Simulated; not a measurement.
# Ag wire along [100], 16 atoms a period: bands along the axis

Wanted: the relaxed geometry and the bands of the Ag wire along [100], 16 atoms a period.

Calculated with an electronic-structure code; DFT PBE, plane waves, PAW; relaxation of a wire's period; PAW set soft_1, in the first sound run; inputs show where later runs differ.

## Step 1: The structure

The cell holds 16 atoms: 16 Ag. Cell: a = 13.025 Å, b = 13.025 Å, c = 4.150 Å, α = 90.0°, β = 90.0°, γ = 90.0°. Vacuum lies along a and b. The structure's axis is c.

## Step 2: Relaxation of atoms and period

Band widths follow the bond lengths, so the wire is relaxed first. The atoms and the third cell vector are free; the box across stays fixed as vacuum. A Fermi-Dirac smearing is set since the result may be a metal. The pressure printed is a third of the stress's trace over the whole box, vacuum included; only the stress along the axis is relaxed.

File input.yaml:

```yaml
crystal:
  lattice:
    - [13.025, 0.0, 0.0]
    - [0.0, 13.025, 0.0]
    - [0.0, 0.0, 4.15]
  atoms:
    - { symbol: Ag, position: [0.261036468, 0.261036468, 0.0] }
    - { symbol: Ag, position: [0.261036468, 0.579654511, 0.0] }
    - { symbol: Ag, position: [0.420345489, 0.420345489, 0.0] }
    - { symbol: Ag, position: [0.420345489, 0.738963532, 0.0] }
    - { symbol: Ag, position: [0.579654511, 0.261036468, 0.0] }
    - { symbol: Ag, position: [0.579654511, 0.579654511, 0.0] }
    - { symbol: Ag, position: [0.738963532, 0.420345489, 0.0] }
    - { symbol: Ag, position: [0.738963532, 0.738963532, 0.0] }
    - { symbol: Ag, position: [0.261036468, 0.420345489, 0.5] }
    - { symbol: Ag, position: [0.261036468, 0.738963532, 0.5] }
    - { symbol: Ag, position: [0.420345489, 0.261036468, 0.5] }
    - { symbol: Ag, position: [0.420345489, 0.579654511, 0.5] }
    - { symbol: Ag, position: [0.579654511, 0.420345489, 0.5] }
    - { symbol: Ag, position: [0.579654511, 0.738963532, 0.5] }
    - { symbol: Ag, position: [0.738963532, 0.261036468, 0.5] }
    - { symbol: Ag, position: [0.738963532, 0.579654511, 0.5] }
kpoints:
  mp_grid: { grid: [1, 1, 20] }
scf:
  occupations: { method: fermi_dirac, width: 0.05 }
hamiltonian:
  xc: pbe
  pseudopotentials: { kind: paw, paw: { folder: soft_1 } }
relax:
  cell: { fix: [a, b, alpha, beta, gamma] }
  max_steps: 45
  f_tol: 0.03
```

Started as:

```sh
> dft run input.yaml --threads 4 --pin off --max-ram 16384MiB --backend cpu --events-out ev --progress --plain --runs-dir out
```

Numbers of over 12 decimals in the logs are rounded to 6 here.

Output:

```text
Engine: dft, aarch64-unknown-linux-gnu
Pseudopotentials: kind: paw
Pseudopotential: Ag, paw, valence charge 19, recommended cutoff 420 eV (normal), soft_1/Ag.paw
Functional definition: PBE
  parameter kappa = 0.804
  parameter beta = 0.066725
  exchange = pbe_x(kappa = kappa, mu = beta*pi^2/3)
  correlation = pbe_c(beta = beta)
Crystal: 16 atoms, lattice volume = 704.050 Å³
Basis set: ecut = 420 eV, 13677 PW (Γ), exchange–correlation on 180×180×60 points (8 copies of the dense FFT grid, shifted against one another)
Bands: 183, of which v1, the nominal top of the filled ones, is band 152 counted from 1 (151 counted from 0)
Symmetry: 16 space group operations
Space group: P42/mcm (ITA 132), of the structure as read, at distance tolerance 8.9e-5 Å
k-points: 11 of 20
Non-local potential: Ag, projectors of the file, l = 0: 3, l = 1: 2, l = 2: 2, l = 3: 1
PAW form: soft (Blöchl's): semilocal exchange-correlation on the pseudo side does not see the compensation charge
PAW one-centre angular grid: Ag, 590 points (default); XC on 64 Gauss nodes
Initial density: superposition of atomic densities (neutral atoms: chi_scale 0, normalization atom)
Initial wavefunctions: pseudopotential atomic-orbital guess
Functional: x = pbe(κ = 0.804, μ = 0.219515), c = pbe(β = 0.066725)
SCF iter   1: F=—  HF=-121445.413659 eV  |F-HF|=—  |Δ(HF+E_count)|=         —  Δρ=3.25e-2  dr2=1.05e1  ethr=3.10e-3  ⟨swp⟩=6.0  Hψ=7447  notcnv=0  defer=101
preconditioner: auto → LDOS  [insulator: Δε(μ)=0.201 eV  Ē_g=7.813 eV  σ=0.050 eV  W_gap=0.58  n_scr=158 (ndim 8)  ℏωp=18.6 eV  f_vac=0.502  D(μ)=3.28/eV (n_scr^D=8)  ε∞_Penn≈6.6  β→1.0]
SCF iter   2: F=—  HF=-121448.801279 eV  |F-HF|=—  |Δ(HF+E_count)|=    3.39e0  Δρ=5.27e-2  dr2=2.03e1  ethr=3.10e-3  ⟨swp⟩=2.8  Hψ=4419  notcnv=0  defer=233
SCF iter   3: F=—  HF=-121443.074352 eV  |F-HF|=—  |Δ(HF+E_count)|=    5.73e0  Δρ=1.33e-2  dr2=1.18e0  ethr=3.10e-3  ⟨swp⟩=2.4  Hψ=3835  notcnv=0  defer=234
SCF iter   4: F=—  HF=-121442.745556 eV  |F-HF|=—  |Δ(HF+E_count)|=   3.29e-1  Δρ=1.08e-3  dr2=9.46e-3  ethr=3.87e-4  ⟨swp⟩=2.0  Hψ=3204  notcnv=0  defer=234
SCF iter   5: F=—  HF=-121442.743790 eV  |F-HF|=—  |Δ(HF+E_count)|=   1.77e-3  Δρ=5.97e-4  dr2=2.34e-3  ethr=3.11e-6  ⟨swp⟩=2.6  Hψ=3689  notcnv=0  defer=234
SCF iter   6: F=—  HF=-121442.743413 eV  |F-HF|=—  |Δ(HF+E_count)|=   3.77e-4  Δρ=1.08e-4  dr2=7.30e-5  ethr=7.71e-7  ⟨swp⟩=2.0  Hψ=2748  notcnv=0  defer=234
SCF iter   7: F=—  HF=-121442.743721 eV  |F-HF|=—  |Δ(HF+E_count)|=   3.09e-4  Δρ=4.79e-5  dr2=2.72e-5  ethr=2.40e-8  ⟨swp⟩=2.0  Hψ=2755  notcnv=0  defer=234
SCF iter   8: F=—  HF=-121442.743721 eV  |F-HF|=—  |Δ(HF+E_count)|=   2.66e-8  Δρ=8.81e-6  dr2=7.75e-7  ethr=8.96e-9  ⟨swp⟩=2.0  Hψ=2744  notcnv=0  defer=234
SCF iter   9: F=—  HF=-121442.743722 eV  |F-HF|=—  |Δ(HF+E_count)|=   3.44e-7  Δρ=3.74e-6  dr2=1.18e-7  ethr=3.29e-11  ⟨swp⟩=5.0  Hψ=7251  notcnv=0
SCF iter  10: F=-121442.743722 eV  HF=-121442.743722 eV  |F-HF|=3.78e-10  |Δ(HF+E_count)|=   5.69e-8  Δρ=1.76e-6  dr2=1.76e-8  ethr=3.29e-11  ⟨swp⟩=4.0  Hψ=6244  notcnv=0
SCF 1 converged in 10 iterations: F = -121442.743722 eV  dr2 = 1.76e-8
  greatest PAW one-centre occupation: 1.001 electrons in one spin orbital (limit 2), on the Ag atom at site 12 (counted from 0), in its partial waves of l = 0
relax step   1: F+E_penalty+E_count = -121442.74372169 eV  Δ(F+E_penalty+E_count) = +0.000e0 eV  max|allowed force component| = 3.521e-1 eV/Å  Δτ_max = 0.0000 Å  P = -1.587 GPa  Ω = 704.050 Å³  fix = [a, b, alpha, beta, gamma]  reactions: a -1.289, b -1.289 GPa  (10 SCF iters, dr2 threshold 1.00e-7 eV, accepted)
Crystal: 16 atoms, lattice volume = 678.011 Å³
Basis set: ecut = 420 eV, 13317 PW (Γ), exchange–correlation on 180×180×60 points (8 copies of the dense FFT grid, shifted against one another)
Initial density: handed on by an earlier stage of this run
Initial wavefunctions: those handed on with the density
iter 1 solved again at ethr=3.66e-5 eV; its pass at ethr=3.10e-3 eV (dr2=1.11e-1 eV) is discarded
SCF iter   1: F=—  HF=-121443.038202 eV  |F-HF|=—  |Δ(HF+E_count)|=         —  Δρ=3.85e-3  dr2=1.12e-1  ethr=3.66e-5  ⟨swp⟩=3.9  Hψ=9646  notcnv=0
preconditioner: auto → LDOS  [insulator: Δε(μ)=0.173 eV  Ē_g=8.304 eV  σ=0.050 eV  W_gap=0.56  n_scr=158 (ndim 8)  ℏωp=18.9 eV  f_vac=0.512  D(μ)=3.22/eV (n_scr^D=8)  ε∞_Penn≈6.2  β→1.0]
SCF iter   2: F=—  HF=-121443.073752 eV  |F-HF|=—  |Δ(HF+E_count)|=   3.55e-2  Δρ=6.04e-3  dr2=2.20e-1  ethr=3.66e-5  ⟨swp⟩=2.4  Hψ=4077  notcnv=0
SCF iter   3: F=—  HF=-121443.010984 eV  |F-HF|=—  |Δ(HF+E_count)|=   6.28e-2  Δρ=1.31e-3  dr2=9.52e-3  ethr=3.66e-5  ⟨swp⟩=2.0  Hψ=3505  notcnv=0  defer=173
SCF iter   4: F=—  HF=-121443.008572 eV  |F-HF|=—  |Δ(HF+E_count)|=   2.41e-3  Δρ=1.55e-4  dr2=2.04e-4  ethr=3.13e-6  ⟨swp⟩=2.7  Hψ=3682  notcnv=0  defer=173
SCF iter   5: F=—  HF=-121443.008827 eV  |F-HF|=—  |Δ(HF+E_count)|=   2.54e-4  Δρ=4.12e-5  dr2=9.81e-6  ethr=6.72e-8  ⟨swp⟩=2.0  Hψ=2999  notcnv=0  defer=173
SCF iter   6: F=—  HF=-121443.008829 eV  |F-HF|=—  |Δ(HF+E_count)|=   2.08e-6  Δρ=2.03e-5  dr2=2.40e-6  ethr=5.26e-10  ⟨swp⟩=5.0  Hψ=7219  notcnv=0
SCF iter   7: F=-121443.008828 eV  HF=-121443.008828 eV  |F-HF|=4.62e-8  |Δ(HF+E_count)|=   4.28e-7  Δρ=4.42e-6  dr2=7.78e-8  ethr=5.26e-10  ⟨swp⟩=4.0  Hψ=6370  notcnv=0
SCF 2 converged in 7 iterations: F = -121443.008828 eV  dr2 = 7.78e-8
relax step   2: F+E_penalty+E_count = -121443.00882832 eV  Δ(F+E_penalty+E_count) = -2.651e-1 eV  max|allowed force component| = 1.945e-1 eV/Å  Δτ_max = 0.1246 Å  P = +0.525 GPa  Ω = 678.011 Å³  energy of the carried Pulay correction = +5.165e-3 eV  fix = [a, b, alpha, beta, gamma]  reactions: a +0.614, b +0.614 GPa  (7 SCF iters, dr2 threshold 1.60e-6 eV, accepted)
Crystal: 16 atoms, lattice volume = 673.158 Å³
Basis set: ecut = 420 eV, 13205 PW (Γ), exchange–correlation on 180×180×60 points (8 copies of the dense FFT grid, shifted against one another)
iter 1 solved again at ethr=7.88e-6 eV; its pass at ethr=3.10e-3 eV (dr2=2.40e-2 eV) is discarded
SCF iter   1: F=—  HF=-121443.076861 eV  |F-HF|=—  |Δ(HF+E_count)|=         —  Δρ=1.97e-3  dr2=2.48e-2  ethr=7.88e-6  ⟨swp⟩=2.7  Hψ=9677  notcnv=0
preconditioner: auto → LDOS  [insulator: Δε(μ)=0.191 eV  Ē_g=8.299 eV  σ=0.050 eV  W_gap=0.69  n_scr=158 (ndim 8)  ℏωp=19.0 eV  f_vac=0.503  D(μ)=3.83/eV (n_scr^D=12)  ε∞_Penn≈6.2  β→1.0]
SCF iter   2: F=—  HF=-121443.079317 eV  |F-HF|=—  |Δ(HF+E_count)|=   2.46e-3  Δρ=1.71e-3  dr2=4.57e-2  ethr=7.88e-6  ⟨swp⟩=2.1  Hψ=3846  notcnv=0
[...]
relax step  11: F+E_penalty+E_count = -121443.98238365 eV  Δ(F+E_penalty+E_count) = -3.381e-1 eV  max|allowed force component| = 1.092e-1 eV/Å  Δτ_max = 0.1942 Å  P = +0.542 GPa  Ω = 501.994 Å³  energy of the carried Pulay correction = +4.849e-2 eV  fix = [a, b, alpha, beta, gamma]  reactions: a +0.742, b +0.742 GPa  (7 SCF iters, dr2 threshold 1.60e-6 eV, accepted)
relax step  12: F+E_penalty+E_count = -121443.98127654 eV  Δ(F+E_penalty+E_count) = +1.107e-3 eV  max|allowed force component| = 3.941e-2 eV/Å  Δτ_max = 0.1323 Å  P = +0.085 GPa  Ω = 485.059 Å³  energy of the carried Pulay correction = +5.366e-2 eV  fix = [a, b, alpha, beta, gamma]  (7 SCF iters, dr2 threshold 7.45e-7 eV, rejected (line search))
relax step  13: F+E_penalty+E_count = -121443.98538661 eV  Δ(F+E_penalty+E_count) = -3.003e-3 eV  max|allowed force component| = 4.968e-2 eV/Å  Δτ_max = 0.0645 Å  P = -0.747 GPa  Ω = 505.889 Å³  energy of the carried Pulay correction = +4.733e-2 eV  fix = [a, b, alpha, beta, gamma]  reactions: a -0.486, b -0.486 GPa  (11 SCF iters, accepted)
relax step  14: F+E_penalty+E_count = -121444.02243405 eV  Δ(F+E_penalty+E_count) = -3.705e-2 eV  max|allowed force component| = 8.234e-3 eV/Å  Δτ_max = 0.0259 Å  P = +0.106 GPa  Ω = 493.022 Å³  energy of the carried Pulay correction = +5.120e-2 eV  fix = [a, b, alpha, beta, gamma]  reactions: a -0.027, b -0.027 GPa  (6 SCF iters, dr2 threshold 1.60e-6 eV, accepted)
relax step  15: F+E_penalty+E_count = -121444.02464296 eV  Δ(F+E_penalty+E_count) = -2.209e-3 eV  max|allowed force component| = 3.151e-3 eV/Å  Δτ_max = 0.0151 Å  P = -0.070 GPa  Ω = 496.452 Å³  energy of the carried Pulay correction = +5.016e-2 eV  fix = [a, b, alpha, beta, gamma]  reactions: a -0.083, b -0.083 GPa  (6 SCF iters, dr2 threshold 3.45e-7 eV, accepted)
relax step  16: F+E_penalty+E_count = -121444.00375676 eV  Δ(F+E_penalty+E_count) = +2.089e-2 eV  max|allowed force component| = 2.690e-3 eV/Å  Δτ_max = 0.0000 Å  P = -0.088 GPa  Ω = 496.452 Å³  fix = [a, b, alpha, beta, gamma]  reactions: a -0.091, b -0.091 GPa  stress off target by 8.14e-2 GPa on what of the cell is left free  SCF on the basis re-selected at this cell (its energy is not comparable with the rows above)  (8 SCF iters)
relax step  17: F+E_penalty+E_count = -121444.00418282 eV  Δ(F+E_penalty+E_count) = -4.261e-4 eV  max|allowed force component| = 6.776e-4 eV/Å  Δτ_max = 0.0046 Å  P = -0.058 GPa  Ω = 495.682 Å³  energy of the carried Pulay correction = +2.248e-4 eV  fix = [a, b, alpha, beta, gamma]  reactions: a -0.088, b -0.088 GPa  (7 SCF iters, dr2 threshold 1.66e-8 eV, accepted)
iter 1 solved again at ethr=3.68e-8 eV; its pass at ethr=3.10e-3 eV (dr2=1.12e-4 eV) is discarded
SCF iter   1: F=—  HF=-121444.004182 eV  |F-HF|=—  |Δ(HF+E_count)|=         —  Δρ=3.75e-6  dr2=1.52e-8  ethr=3.68e-8  ⟨swp⟩=4.6  Hψ=13376  notcnv=0
preconditioner: auto → LDOS  [metal: Δε(μ)=0.023 eV  Ē_g=8.829 eV  σ=0.050 eV  W_gap=0.12  n_scr=130 (ndim 8)  ℏωp=22.1 eV  f_vac=0.369  D(μ)=7.54/eV (n_scr^D=36)  β→1.0]
SCF iter   2: F=—  HF=-121444.003977 eV  |F-HF|=—  |Δ(HF+E_count)|=   2.05e-4  Δρ=3.61e-6  dr2=4.65e-8  ethr=4.99e-12  ⟨swp⟩=4.3  Hψ=5588  notcnv=0
SCF iter   3: F=—  HF=-121444.003977 eV  |F-HF|=—  |Δ(HF+E_count)|=   1.05e-8  Δρ=8.33e-7  dr2=2.52e-9  ethr=4.99e-12  ⟨swp⟩=2.0  Hψ=3688  notcnv=0
SCF iter   4: F=-121444.003977 eV  HF=-121444.003977 eV  |F-HF|=1.60e-10  |Δ(HF+E_count)|=   1.03e-9  Δρ=1.84e-7  dr2=1.14e-10  ethr=1.00e-12  ⟨swp⟩=3.0  Hψ=7675  notcnv=0
SCF 18 converged in 4 iterations: F = -121444.003977 eV  dr2 = 1.14e-10
relax step  18: F+E_penalty+E_count = -121444.00397715 eV  Δ(F+E_penalty+E_count) = +2.057e-4 eV  max|allowed force component| = 6.812e-4 eV/Å  Δτ_max = 0.0000 Å  P = -0.058 GPa  Ω = 495.682 Å³  fix = [a, b, alpha, beta, gamma]  reactions: a -0.088, b -0.088 GPa  stress off target by 2.22e-3 GPa on what of the cell is left free  SCF on the basis re-selected at this cell (its energy is not comparable with the rows above)  (4 SCF iters)
basis re-selected at this cell: Δ(F+E_penalty+E_count) = +2.057e-4 eV, ΔP = +0.000 GPa vs the last step (what re-selecting the basis moved, of the pressure what is left beyond the Pulay correction that the steps carried, after the strain that the cell walked since its last selection, with what the two solves' SCF thresholds leave and, on support functions, any second-order correction that the steps lacked; it is no m [...]
SCF converged after 4 iterations
Free energy (F): -121444.003977 eV
Harris-Foulkes:  -121444.003977 eV  (|F-HF|=1.60e-10)
Internal energy: -121443.947019 eV  (E = F + TS)
E sigma→0 (E₀):  -121443.975498 eV
Entropy (-TS):   -0.056958 eV (-3.560 meV/atom)
Fermi energy:    7.680825 eV
--- Per-component energies (eV) ---
  E_band       = -6628.169273
  E_kinetic    = 7485.332267
  E_local      = -106620.847191  (includes V_loc(G=0)·N_el)
  E_nonlocal   = 513.174836
  E_hartree    = 51612.410289
  E_xc         = -2533.759291
  E_vxc        = -3204.968654  (∫ρ·V_xc dr)
  E_paw        = -63299.119957  (= ΣΔE_a)
  E_vpaw       = -8025.689841  (= ΣTr[D̂ρ^β])
  E_aug_tail   = 0.005940  (compensation charges beyond the density's cutoff)
  E_ewald      = -8601.143912
  E_smearing   = -0.056958  (= −TS)
  E_closure    = 0.000000  (closes the sum)
  Σ components = -121444.003977   (vs F -121444.003977, Δ=0.00e0)
--- Forces (eV/Å), atoms counted from 1 ---
  atom   1  Ag    -0.00014461    -0.00014461     0.00000000
  atom   2  Ag    -0.00022274    -0.00068123     0.00000000
  atom   3  Ag     0.00018184     0.00018184     0.00000000
  atom   4  Ag     0.00068123     0.00022274     0.00000000
  atom   5  Ag    -0.00068123    -0.00022274     0.00000000
  atom   6  Ag    -0.00018184    -0.00018184     0.00000000
  atom   7  Ag     0.00022274     0.00068123     0.00000000
  atom   8  Ag     0.00014461     0.00014461     0.00000000
  atom   9  Ag    -0.00022274     0.00068123     0.00000000
  atom  10  Ag    -0.00014461     0.00014461     0.00000000
  atom  11  Ag     0.00068123    -0.00022274     0.00000000
  atom  12  Ag     0.00018184    -0.00018184     0.00000000
  atom  13  Ag    -0.00018184     0.00018184     0.00000000
  atom  14  Ag    -0.00068123     0.00022274     0.00000000
  atom  15  Ag     0.00014461    -0.00014461     0.00000000
  atom  16  Ag     0.00022274    -0.00068123     0.00000000
  max |Σ_I F_I| component: 1.36e-19 eV/Å
--- Stress (GPa, compression-positive) ---
       -0.088264       0.000000       0.000000
        0.000000      -0.088264       0.000000
        0.000000       0.000000       0.002223
  P = ⅓ Tr σ = -0.0581 GPa (-0.581 kbar)
--- Relaxed structure (16 steps of the walk, 15 accepted, 2 SCFs on fresh bases) ---
  F+E_penalty+E_count = -121444.00397715 eV   max|allowed force component| = 6.812e-4 eV/Å   (the final SCF, on the basis selected at the relaxed cell)
  cell:  # Å, volume = 495.6817 Å³
    - [13.025, 0.0, 0.0]
    - [0.0, 13.025, 0.0]
    - [0.0, 0.0, 2.921780]
  atoms:
    - { symbol: Ag, position: [0.222885, 0.222885, 0.0] }
    - { symbol: Ag, position: [0.213252, 0.591984, 0.0] }
    - { symbol: Ag, position: [0.405651, 0.405651, 0.0] }
    - { symbol: Ag, position: [0.408016, 0.786748, 0.0] }
    - { symbol: Ag, position: [0.591984, 0.213252, 0.0] }
    - { symbol: Ag, position: [0.594349, 0.594349, 0.0] }
    - { symbol: Ag, position: [0.786748, 0.408016, 0.0] }
    - { symbol: Ag, position: [0.777115, 0.777115, 0.0] }
    - { symbol: Ag, position: [0.213252, 0.408016, 0.5] }
    - { symbol: Ag, position: [0.222885, 0.777115, 0.5] }
    - { symbol: Ag, position: [0.408016, 0.213252, 0.5] }
    - { symbol: Ag, position: [0.405651, 0.594349, 0.5] }
    - { symbol: Ag, position: [0.594349, 0.405651, 0.5] }
    - { symbol: Ag, position: [0.591984, 0.786748, 0.5] }
    - { symbol: Ag, position: [0.777115, 0.222885, 0.5] }
    - { symbol: Ag, position: [0.786748, 0.591984, 0.5] }
```

Elapsed: 8.9 min, on 4 threads of Arm Neoverse V1, shared host; peak memory 2.8 GiB.

[end of part 1 of 2]

[Logs are printed without paths, hosts, clocks, repeated set-up lines and the standing remarks that a program may print on its own settings, such as how far it seeks lower states.]

[Hosts, paths, dates, database ids (printed as entryN), source tags and the programs' standing remarks are cut or masked in the printed files.]
